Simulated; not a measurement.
# Effective band structure of La3ScCu8Si8 (La on 75 % of the Sc sites, one arrangement), part 2 of 3

Aim: the bands of La3ScCu8Si8 (La on 75 % of the Sc sites, one arrangement) unfolded onto the small cell's zone, to see what the second element does to them. Spin–orbit coupling is left out of the bands unless a step names it.

DFT, PBEsol+U, plane-wave PAW, default files, scalar-relativistic.

So far: Set-up; Relaxation.

The structure was built from a prototype and need not be the compound's stable phase.

### 3. Effective bands

The supercell folds the bands of 4 small cells together. Projecting each state on the small cell's wave vectors undoes that and gives the initial-state part of what angle-resolved photoemission maps, without matrix elements.

Input file input.yaml:

```yaml
crystal:
  lattice:
    - [-4.0582738316, 4.0582738316, 0.0]
    - [2.0291369158, 6.0874107473, 4.9612773887]
    - [2.0291369158, 6.0874107473, -4.9612773887]
  atoms:
    - { symbol: Cu, position: [0.1227417603, 0.3741557285, 0.8796934147] }
    - { symbol: Cu, position: [0.3772582397, 0.6203065853, 0.1258442715] }
    - { symbol: Cu, position: [0.6234090964, 0.8796934147, 0.3741557285] }
    - { symbol: Cu, position: [0.8765909036, 0.1258442715, 0.6203065853] }
    - { symbol: Cu, position: [0.6234090964, 0.3741557285, 0.8796934147] }
    - { symbol: Cu, position: [0.8765909036, 0.6203065853, 0.1258442715] }
    - { symbol: Cu, position: [0.1227417603, 0.8796934147, 0.3741557285] }
    - { symbol: Cu, position: [0.3772582397, 0.1258442715, 0.6203065853] }
    - { symbol: La, position: [-0.000692201, 0.000692201, 0.000692201] }
    - { symbol: Sc, position: [0.25, 0.25, 0.25] }
    - { symbol: La, position: [0.500692201, 0.499307799, 0.499307799] }
    - { symbol: La, position: [0.75, 0.75, 0.75] }
    - { symbol: Si, position: [0.0039493209, 0.3736725904, 0.6184287678] }
    - { symbol: Si, position: [0.25, 0.6270828261, 0.8729171739] }
    - { symbol: Si, position: [0.4960506791, 0.8815712322, 0.1263274096] }
    - { symbol: Si, position: [0.75, 0.1298827435, 0.3701172565] }
    - { symbol: Si, position: [0.0039493209, 0.6184287678, 0.3736725904] }
    - { symbol: Si, position: [0.25, 0.8729171739, 0.6270828261] }
    - { symbol: Si, position: [0.4960506791, 0.1263274096, 0.8815712322] }
    - { symbol: Si, position: [0.75, 0.3701172565, 0.1298827435] }
kpoints:
  mp_grid: { grid: [6, 6, 6] }
scf:
  occupations: { method: fermi_dirac, width: 0.05 }
  n_extra_bands: 22
hamiltonian:
  xc: pbesol
  pseudopotentials: { kind: paw }
  hubbard:
    projectors: ortho-atomic
    sites: [{ species: La, l: f, u_eff: 6 }]
output:
  forces: true
  stress: true
  dos:
    projected:
      site_lists:
        Cu1: [0, 1, 2, 3, 4, 5, 6, 7]
        La9: [8, 10]
        Sc10: [9]
        La12: [11]
        Si13: [12, 14, 16, 18]
        Si14: [13, 17]
        Si16: [15, 19]
    de: 0.05
    e_range: [-30, 12]
    method: { smearing: { sigma: 0.1, scheme: gaussian } }
  eigenstates:
    kpoints:
      - [0.0, 0.0, 0.0]
      - [0.0, 0.08333333, 0.08333333]
      - [0.0, 0.16666667, 0.16666667]
      - [0.0, 0.25, 0.25]
      - [0.0, 0.33333333, 0.33333333]
      - [0.0, 0.41666667, 0.41666667]
      # [... 33 more points ...]
      - [-0.34696833, -0.32651583, -0.32651583]
      - [-0.416362, -0.291819, -0.291819]
    e_range: [-9.0, 4.0]
    unfold: { supercell_matrix: [[1, -1, 0], [2, 1, 2], [1, 0, 2]] }
```

Run with:

```bash
dft run input.yaml --threads 4 --pin off --max-ram 14336MiB --backend cpu --events-out ev --progress --plain --runs-dir out
```

Numbers of over 12 decimals in the logs are rounded to 6 here.

Output:

```text
[...]
Crystal: 20 atoms, lattice volume = 326.841 Å³
Basis set: ecut = 420 eV, 6375 PW (Γ), exchange–correlation on 80×120×120 points (8 copies of the dense FFT grid, shifted against one another)
Bands: 136, of which v1, the nominal top of the filled ones, is band 114 counted from 1 (113 counted from 0)
Symmetry: 8 space group operations
[...]
k-points: 46 of 216
[...]
SCF iter   1: F=—  HF=-78356.056518 eV  |F-HF|=—  |Δ(HF+E_count)|=         —  Δρ=6.34e-1  dr2=1.23e3  ethr=3.10e-3  ⟨swp⟩=6.7  Hψ=26314  notcnv=0
[...]
SCF iter  13: F=-78287.928944 eV  HF=-78287.928944 eV  |F-HF|=1.13e-7  |Δ(HF+E_count)|=   3.86e-8  Δρ=6.30e-6  dr2=9.84e-8  ethr=4.39e-11  ⟨swp⟩=19.7  Hψ=47763  notcnv=0
SCF 1 converged in 13 iterations: F = -78287.928944 eV  dr2 = 9.84e-8
[...]
NSCF: frozen V_eff on 41 k-points
SCF converged after 13 iterations
Free energy (F): -78287.928944 eV
[...]
Internal energy: -78287.895806 eV  (E = F + TS)
E sigma→0 (E₀):  -78287.912375 eV
Entropy (-TS):   -0.033139 eV (-1.657 meV/atom)
Fermi energy:    12.896861 eV
[...]
--- Forces (eV/Å), atoms counted from 1 ---
  atom   1  Cu     0.00058437     0.01462317     0.00564045
  atom   2  Cu    -0.00058437    -0.01462317     0.00564045
  atom   3  Cu     0.01462317     0.00058437    -0.00564045
  atom   4  Cu    -0.01462317    -0.00058437    -0.00564045
  atom   5  Cu     0.01462317     0.00058437     0.00564045
  atom   6  Cu    -0.01462317    -0.00058437     0.00564045
  atom   7  Cu     0.00058437     0.01462317    -0.00564045
  atom   8  Cu    -0.00058437    -0.01462317    -0.00564045
  atom   9  La    -0.02061911    -0.02061911     0.00000000
  atom  10  Sc     0.00000000     0.00000000     0.00000000
  atom  11  La     0.02061911     0.02061911     0.00000000
  atom  12  La     0.00000000    -0.00000000     0.00000000
  atom  13  Si     0.00733982     0.00733982    -0.00764127
  atom  14  Si     0.00000000     0.00000000    -0.00190292
  atom  15  Si    -0.00733982    -0.00733982    -0.00764127
  atom  16  Si     0.00000000     0.00000000    -0.01611725
  atom  17  Si     0.00733982     0.00733982     0.00764127
  atom  18  Si     0.00000000     0.00000000     0.00190292
  atom  19  Si    -0.00733982    -0.00733982     0.00764127
  atom  20  Si     0.00000000     0.00000000     0.01611725
  max |Σ_I F_I| component: 6.94e-18 eV/Å
--- Stress (GPa, compression-positive) ---
       -1.213280      -0.075452       0.000000
       -0.075452      -1.213280       0.000000
        0.000000       0.000000      -1.407975
  P = ⅓ Tr σ = -1.2782 GPa (-12.782 kbar)
--- Band table (eV; the first three rows and the last of 46) ---
  k-point 0: bands = [... 110 lower, 11.9606, 12.3586, 12.4276, 13.0920, 13.1876, 13.7660, 13.8156, 14.1072, ... 18 higher]
  k-point 1: bands = [... 110 lower, 11.9731, 12.0149, 12.5204, 12.6809, 13.5541, 13.6289, 13.9287, 14.0212, ... 18 higher]
  k-point 2: bands = [... 110 lower, 11.6518, 11.9989, 12.0878, 12.6306, 13.2929, 13.3893, 13.9956, 14.1117, ... 18 higher]
  k-point 45: bands = [... 110 lower, 12.5819, 12.5862, 12.6565, 12.6640, 13.1610, 13.2094, 13.8564, 13.8712, ... 18 higher]
Occupation matrices written to <dir>
```

The job ended after 2.9 min (4 threads of Arm Neoverse V1, shared host; peak memory 3.9 GiB; 11 min of CPU time).

The column dr2 measures how far the density is from self-consistency, as an energy; F and HF (Harris–Foulkes) agree once it is small.

Numbers from this step:

```yaml
pressure: -1.278 GPa
zero_of_energy: Fermi level
share_of_occupied_states_in_no_projected_shell: 0.0102 of the occupied states in the window
dos_at_the_fermi_level: 3.731 states/eV/cell
```

A(k,E), total over k along the path and E. Zero: Fermi level.

Values in eV⁻¹, 12 rows by 16 columns, each cell a mean:
```
1.6 1.7 2.0 1.7 1.8 1.0 1.4 1.6 1.8 1.4 1.3 1.6 1.3 1.9 2.4 1.9
1.5 1.2 1.1 1.6 1.1 0.7 0.6 0.8 1.2 1.5 1.2 1.5 2.0 2.4 2.2 2.8
1.5 0.4 0.2 0.2 0.3 0.9 0.9 1.0 1.3 1.1 1.1 1.8 1.8 1.3 1.3 1.3
0.5 0.3 0.1 0.1 0.1 0.1 0.1 0.5 1.7 0.9 0.9 0.2 0.1 0.4 1.9 0.8
1.0 1.6 1.7 0.6 0.2 0.2 0.3 1.9 0.9 1.5 1.5 1.0 1.2 2.3 1.1 2.2
2.0 2.0 2.0 3.0 3.5 3.4 3.4 1.1 0.3 0.5 1.1 2.0 2.5 1.3 0.8 0.3
5.7 4.6 4.4 3.8 3.6 3.5 3.4 3.8 3.8 4.4 5.1 5.9 4.0 2.7 3.3 3.5
3.6 4.4 4.1 4.5 4.9 5.1 5.0 5.1 5.5 4.8 4.4 3.5 4.2 5.5 5.5 5.9
0.3 0.9 1.3 1.2 1.1 1.3 1.8 1.9 1.7 1.7 0.9 0.3 1.1 1.1 1.1 1.0
1.1 0.7 0.7 0.8 0.9 0.6 0.2 0.1 0.1 0.1 0.4 0.9 0.2 0.1 0.1 0.2
0.8 0.9 0.8 1.0 0.8 1.0 0.8 0.3 0.1 0.4 0.9 0.8 0.4 0.0 0.0 0.0
0.0 0.0 0.0 0.0 0.0 0.0 0.1 0.7 1.0 0.6 0.0 0.0 0.6 0.2 0.0 1.1
```
Columns: k along the path (Å⁻¹) from 0 to 4.30 (not evenly spaced); rows upwards: E (eV) from -8.7 to 3.7.

Peaks of A(k,E) at the labelled points: for each region the eleven nearest the zero at most, each over 6 % of that point's highest, and the highest may be left out; weight and spread sum the levels within three half widths or 0.3 eV, so near peaks share levels. Peaks of the spectral function, the first 40 of 66 rows:

| point | weight on | E (eV) | A (1/eV) | weight near the peak | rms spread of levels (eV) |
| --- | --- | --- | --- | --- | --- |
| Γ | total | -3.32 | 8.572 | 5.874 | 0.181 |
| Γ | total | -3.06 | 11.83 | 3.746 | 0.115 |
| Γ | total | -2.64 | 6.488 | 0.976 | 0 |
| Γ | total | -2.16 | 3.015 | 1.359 | 0.102 |
| Γ | total | -1.96 | 6.873 | 2.004 | 0.112 |
| Γ | total | -1.86 | 5.638 | 1.639 | 0.061 |
| Γ | total | -0.94 | 6.164 | 0.972 | 0.012 |
| Γ | total | 0.9 | 9.796 | 1.909 | 0.025 |
| Γ | total | 1.98 | 9.248 | 1.491 | 0.011 |
| Γ | total | 2.84 | 2.951 | 0.478 | 0.058 |
| Γ | total | 3.18 | 1.991 | 0.478 | 0.085 |
| X | total | -3.38 | 7.477 | 6.372 | 0.185 |
| X | total | -3.24 | 12.42 | 3.017 | 0.079 |
| X | total | -2.16 | 14.43 | 2.772 | 0.041 |
| X | total | -1.86 | 2.787 | 2.097 | 0.225 |
| X | total | -1.66 | 5.198 | 1.133 | 0.1 |
| X | total | 2.28 | 5.536 | 0.879 | 0.029 |
| X | total | 2.84 | 1.713 | 1.098 | 0.085 |
| X | total | 3.06 | 6.178 | 2.014 | 0.155 |
| X | total | 3.18 | 3.138 | 1.811 | 0.124 |
| X | total | 3.34 | 4.394 | 1.985 | 0.164 |
| X | total | 3.58 | 1.512 | 0.853 | 0.116 |
| P | total | -3.8 | 15.72 | 5.909 | 0.082 |
| P | total | -3.7 | 20 | 5.924 | 0.083 |
| P | total | -3.24 | 12.15 | 2.948 | 0.11 |
| P | total | -3.08 | 6.33 | 2.768 | 0.083 |
| P | total | -2.76 | 1.719 | 0.219 | 0.049 |
| P | total | -2.18 | 13.01 | 2.782 | 0.094 |
| P | total | -1.88 | 6.154 | 2.555 | 0.164 |
| P | total | 1.22 | 5.213 | 0.833 | 0.013 |
| P | total | 1.54 | 1.345 | 0.249 | 0.119 |
| P | total | 2.4 | 1.219 | 0.453 | 0.196 |
| P | total | 2.76 | 1.277 | 0.297 | 0.049 |
| N | total | -2.6 | 4.066 | 1.013 | 0.089 |
| N | total | -1.36 | 3.361 | 0.989 | 0.087 |
| N | total | -1.2 | 3.377 | 0.989 | 0.087 |
| N | total | 0.32 | 9.126 | 1.93 | 0.07 |
| N | total | 0.48 | 4.066 | 1.93 | 0.07 |
| N | total | 1.34 | 5.411 | 1.422 | 0.112 |
| N | total | 1.58 | 3.687 | 1.844 | 0.145 |

The DOS has structure finer than the step of the table below, so its rows give means over 1 eV, whole bins alone (the curve runs from -30.0 to 3.62 eV). Peaks (eV: height): total -28.5: 27.7, -16.2: 46.7, -3.4: 73.5, -2.1: 17.2; Cu 3d -3.4: 68.3; Si 3p -16.2: 1.62, -5.4: 4.83, -4.0: 6.13, -1.3: 7.11; Si 3s -9.1: 6.66, -7.4: 2.98, 1.4: 0.930; La 5d -4.0: 1.43, -1.3: 3.05, 1.5: 2.33, 2.9: 3.75.

* holds the states left over by the projection beside any projected weight of its own, shared among the starred shells. Table of DOS by E, zero at the Fermi level; means over each step; 7 of 15 lines; values in states/eV/cell:

| E (eV) | total | Cu 3d | Si 3p | Si 3s | La 5d | Cu 4s | Sc 3d |
| --- | --- | --- | --- | --- | --- | --- | --- |
| -29 | 3.03 | 0.00114 | 0.0137 | 0.00131 | 0.00116 | 0.00384 | 0 |
| -28 | 2.97 | 8.8e-4 | 0.0151 | 0.00153 | 0.00147 | 0.00294 | 0 |
| -27 | 0 | 0 | 0 | 0 | 0 | 0 | 0 |
| -26 | 0 | 0 | 0 | 0 | 0 | 0 | 0 |
| -25 | 0 | 0 | 0 | 0 | 0 | 0 | 0 |
| -24 | 0 | 0 | 0 | 0 | 0 | 0 | 0 |
| -23 | 0 | 0 | 0 | 0 | 0 | 0 | 0 |
| -22 | 0 | 0 | 0 | 0 | 0 | 0 | 0 |
| -21 | 0 | 0 | 0 | 0 | 0 | 0 | 0 |
| -20 | 0 | 0 | 0 | 0 | 0 | 0 | 0 |
| -19 | 0 | 0 | 0 | 0 | 0 | 0 | 0 |
| -18 | 0 | 0 | 0 | 0 | 0 | 0 | 0 |
| -17 | 0.616 | 0.00150 | 0.0286 | 0.0225 | 0.00219 | 0.0109 | 2.5e-4 |
| -16 | 17.4 | 0.0547 | 0.610 | 0.189 | 0.0459 | 0.192 | 0.00571 |
| -15 | 0 | 0 | 0 | 0 | 0 | 0 | 0 |
| -14 | 0 | 0 | 0 | 0 | 0 | 0 | 0 |
| -13 | 0 | 0 | 0 | 0 | 0 | 0 | 0 |
| -12 | 0 | 0 | 0 | 0 | 0 | 0 | 0 |
| -11 | 0.242 | 0.00111 | 0.00418 | 0.0978 | 2.9e-4 | 0.0729 | 3.1e-5 |
| -10 | 2.39 | 0.0412 | 0.125 | 1.11 | 0.0474 | 0.565 | 0.00272 |
| -9 | 6.08 | 0.293 | 0.399 | 3.50 | 0.508 | 0.768 | 0.0549 |
| -8 | 4.66 | 0.436 | 0.771 | 2.13 | 0.493 | 0.603 | 0.0610 |
| -7 | 2.62 | 0.443 | 0.399 | 1.37 | 0.203 | 0.124 | 0.0233 |
| -6 | 1.98 | 0.494 | 0.860 | 0.0667 | 0.171 | 0.275 | 0.0184 |
| -5 | 12.1 | 5.25 | 4.14 | 0.330 | 0.580 | 1.11 | 0.0780 |
| -4 | 44.9 | 37.1 | 5.06 | 0.216 | 1.07 | 0.463 | 0.190 |
| -3 | 29.2 | 25.4 | 2.10 | 0.370 | 0.517 | 0.268 | 0.0966 |
| -2 | 13.7 | 5.06 | 4.83 | 0.549 | 1.60 | 0.493 | 0.332 |
| -1 | 11.2 | 2.38 | 4.49 | 0.388 | 2.24 | 0.159 | 0.746 |
| 0 | 5.22 | 0.698 | 1.92 | 0.161 | 1.28 | 0.0576 | 0.580 |
| 1 | 6.38 | 0.548 | 1.69 | 0.507 | 1.46 | 0.200 | 1.26 |
| 2 | 11.6 | 0.534 | 2.00 | 0.770 | 2.38 | 0.586 | 3.65 |
| 3 | 12.5 | 0.391 | 2.23 | 0.810 | 3.42 | 1.13 | 1.75 |

Sums over each group's atoms; a table of it gives point samples, which can step over narrow peaks. DOS of the group against E, zero at the Fermi level; 7 of 21 lines; values in states/eV:

| E (eV) | Cu1: Cu 3d | Si13: Si 3p | Si16: Si 3p | Si14: Si 3p | La9: La 5d | Si13: Si 3s | Cu1: Cu 4s |
| --- | --- | --- | --- | --- | --- | --- | --- |
| -17 | 0 | 0 | 0 | 0 | 0 | 0 | 0 |
| -16 | 0.0858 | 0.381 | 0.175 | 0.194 | 0.0306 | 0.0702 | 0.192 |
| -15 | 0 | 0 | 0 | 0 | 0 | 0 | 0 |
| -14 | 0 | 0 | 0 | 0 | 0 | 0 | 0 |
| -13 | 0 | 0 | 0 | 0 | 0 | 0 | 0 |
| -12 | 0 | 0 | 0 | 0 | 0 | 0 | 0 |
| -11 | 1.0e-4 | 8.3e-5 | 4.4e-5 | 3.8e-5 | 1.1e-5 | 0.00590 | 0.00991 |
| -10 | 0.0294 | 0.0531 | 0.0295 | 0.0281 | 0.0210 | 0.429 | 0.553 |
| -9 | 0.467 | 0.258 | 0.158 | 0.113 | 0.578 | 3.08 | 1.02 |
| -8 | 0.501 | 0.494 | 0.257 | 0.222 | 0.440 | 1.35 | 0.807 |
| -7 | 0.529 | 0.187 | 0.0857 | 0.0887 | 0.0994 | 0.754 | 0.0527 |
| -6 | 0.0548 | 0.0519 | 0.0320 | 0.0238 | 0.0186 | 0.00410 | 0.0207 |
| -5 | 5.18 | 2.21 | 1.16 | 1.01 | 0.377 | 0.169 | 1.14 |
| -4 | 41.0 | 3.13 | 1.38 | 1.49 | 0.874 | 0.106 | 0.495 |
| -3 | 15.3 | 1.05 | 0.505 | 0.432 | 0.234 | 0.175 | 0.250 |
| -2 | 5.85 | 2.62 | 1.21 | 1.25 | 1.11 | 0.297 | 0.648 |
| -1 | 2.18 | 2.18 | 1.01 | 0.991 | 1.45 | 0.193 | 0.135 |
| 0 | 0.632 | 0.936 | 0.425 | 0.440 | 0.802 | 0.0597 | 0.0524 |
| 1 | 0.618 | 0.983 | 0.442 | 0.451 | 1.03 | 0.303 | 0.267 |
| 2 | 0.516 | 1.02 | 0.477 | 0.413 | 1.61 | 0.354 | 0.545 |
| 3 | 0.401 | 1.05 | 0.638 | 0.639 | 2.34 | 0.420 | 1.18 |

Simulated valence spectra by photon energy, shown to 13 eV, since a deeper line would dwarf them at some energies; the 100 % can be that line's tail at the edge; this run's widths, added to any smearing of the DOS itself: Gaussian 0.3 eV, Lorentzian 0.1 eV. Intensity against binding energy, zero at the Fermi level; values in % of the maximum within 13 eV:

| binding energy (eV) | 21.2 eV | 150 eV | 600 eV | 1486.7 eV | 5414.7 eV |
| --- | --- | --- | --- | --- | --- |
| -1.0 | 0.474 | 0.153 | 0.162 | 0.202 | 0.417 |
| -0.5 | 1.01 | 0.239 | 0.258 | 0.343 | 0.752 |
| 0.0 | 12.5 | 1.41 | 1.64 | 2.71 | 7.21 |
| 0.5 | 27.2 | 3.35 | 3.88 | 6.30 | 16.9 |
| 1.0 | 39.2 | 5.92 | 6.66 | 10.1 | 24.5 |
| 1.5 | 40.5 | 9.12 | 9.95 | 13.6 | 30.3 |
| 2.0 | 35.1 | 12.5 | 13.2 | 16.3 | 33.7 |
| 2.5 | 21.7 | 10.1 | 10.6 | 12.5 | 23.3 |
| 3.0 | 37.0 | 34.8 | 34.9 | 35.6 | 40.0 |
| 3.5 | 99.6 | 98.7 | 98.8 | 98.9 | 99.3 |
| 4.0 | 80.6 | 71.9 | 72.1 | 73.2 | 78.4 |
| 4.5 | 32.2 | 25.7 | 25.9 | 27.1 | 35.3 |
| 5.0 | 18.8 | 11.4 | 11.7 | 13.7 | 29.8 |
| 5.5 | 15.3 | 6.28 | 6.73 | 8.92 | 26.3 |
| 6.0 | 2.25 | 0.992 | 1.06 | 1.36 | 3.61 |
| 6.5 | 0.879 | 0.463 | 0.511 | 0.710 | 2.20 |
| 7.0 | 4.54 | 1.62 | 2.11 | 4.06 | 18.0 |
| 7.5 | 9.60 | 2.22 | 3.16 | 6.87 | 33.5 |
| 8.0 | 10.5 | 1.86 | 2.88 | 6.90 | 36.5 |
| 8.5 | 5.06 | 1.01 | 1.62 | 4.07 | 22.8 |
| 9.0 | 13.7 | 2.25 | 4.08 | 11.3 | 65.2 |
| 9.5 | 5.07 | 0.994 | 1.86 | 5.37 | 34.0 |
| 10.0 | 1.72 | 0.490 | 0.942 | 2.85 | 20.0 |
| 10.5 | 0.657 | 0.232 | 0.444 | 1.36 | 10.0 |
| 11.0 | 0.187 | 0.0764 | 0.117 | 0.295 | 1.98 |
| 11.5 | - | 0.0514 | 0.0713 | 0.160 | 1.02 |
| 12.0 | - | 0.0434 | 0.0620 | 0.147 | 1.01 |
| 12.5 | - | 0.0382 | 0.0584 | 0.153 | 1.15 |

Maxima picked by a test of local sharpness, so broad peaks and shoulders can be missing; peaks within 0.45 eV of a curve's cut are left out. Valence peaks, by row:

| photon energy (eV) | binding energy (eV) | height (% of the maximum within 13 eV) | main shell | its share (%) |
| --- | --- | --- | --- | --- |
| 21.2 | 9.1 | 14.91 | La 5d | 63.3 |
| 21.2 | 7.9 | 10.87 | La 5d | 64.75 |
| 21.2 | 3.5 | 100 | Cu 3d | 85.42 |
| 21.2 | 1.25 | 45.06 | La 5d | 65.67 |
| 150 | 28.5 | 10.99 | Sc 3p | 99.76 |
| 150 | 3.45 | 100 | Cu 3d | 99.04 |
| 150 | 2.15 | 13.37 | Cu 3d | 90.34 |
| 600 | 28.5 | 24.32 | Sc 3p | 99.87 |
| 600 | 16.15 | 24.09 | La 5p | 97.4 |
| 600 | 9.05 | 4.28 | Si 3s | 62.93 |
| 600 | 3.45 | 100 | Cu 3d | 98.61 |
| 600 | 2.15 | 14.06 | Cu 3d | 85.49 |
| 1487 | 28.5 | 47.56 | Sc 3p | 99.86 |
| 1487 | 16.15 | 126.3 | La 5p | 98.94 |
| 1487 | 9.1 | 11.92 | Si 3s | 71.13 |
| 1487 | 7.9 | 7.155 | Si 3s | 58.49 |
| 1487 | 3.45 | 100 | Cu 3d | 96.62 |
| 1487 | 2.1 | 17.11 | Cu 3d | 68.32 |
| 5415 | 28.5 | 110.7 | Sc 3p | 99.67 |
| 5415 | 16.15 | 1269 | La 5p | 99.42 |
| 5415 | 9.1 | 69.22 | Si 3s | 74.48 |
| 5415 | 7.9 | 37.4 | Si 3s | 68.05 |
| 5415 | 5.25 | 31.19 | Cu 4s | 40.05 |
| 5415 | 3.45 | 100 | Cu 3d | 84.78 |
| 5415 | 2.1 | 34.38 | Cu 3d | 29.84 |
| 5415 | 1.35 | 30.64 | La 5d | 47.02 |

(Part 2 of 3 ends here.)

[Logs are printed without paths, hosts, clocks, repeated set-up lines and the standing remarks that a program may print on its own settings, such as how far it seeks lower states.]

[Hosts, paths, dates, database ids (printed as entryN), source tags and the programs' standing remarks are cut or masked in the printed files.]

[Maps of the electrostatic potential energy from the program leave out the sawtooth potential of an applied field or a dipole correction, so their vacuum need not be flat; work functions include it.]
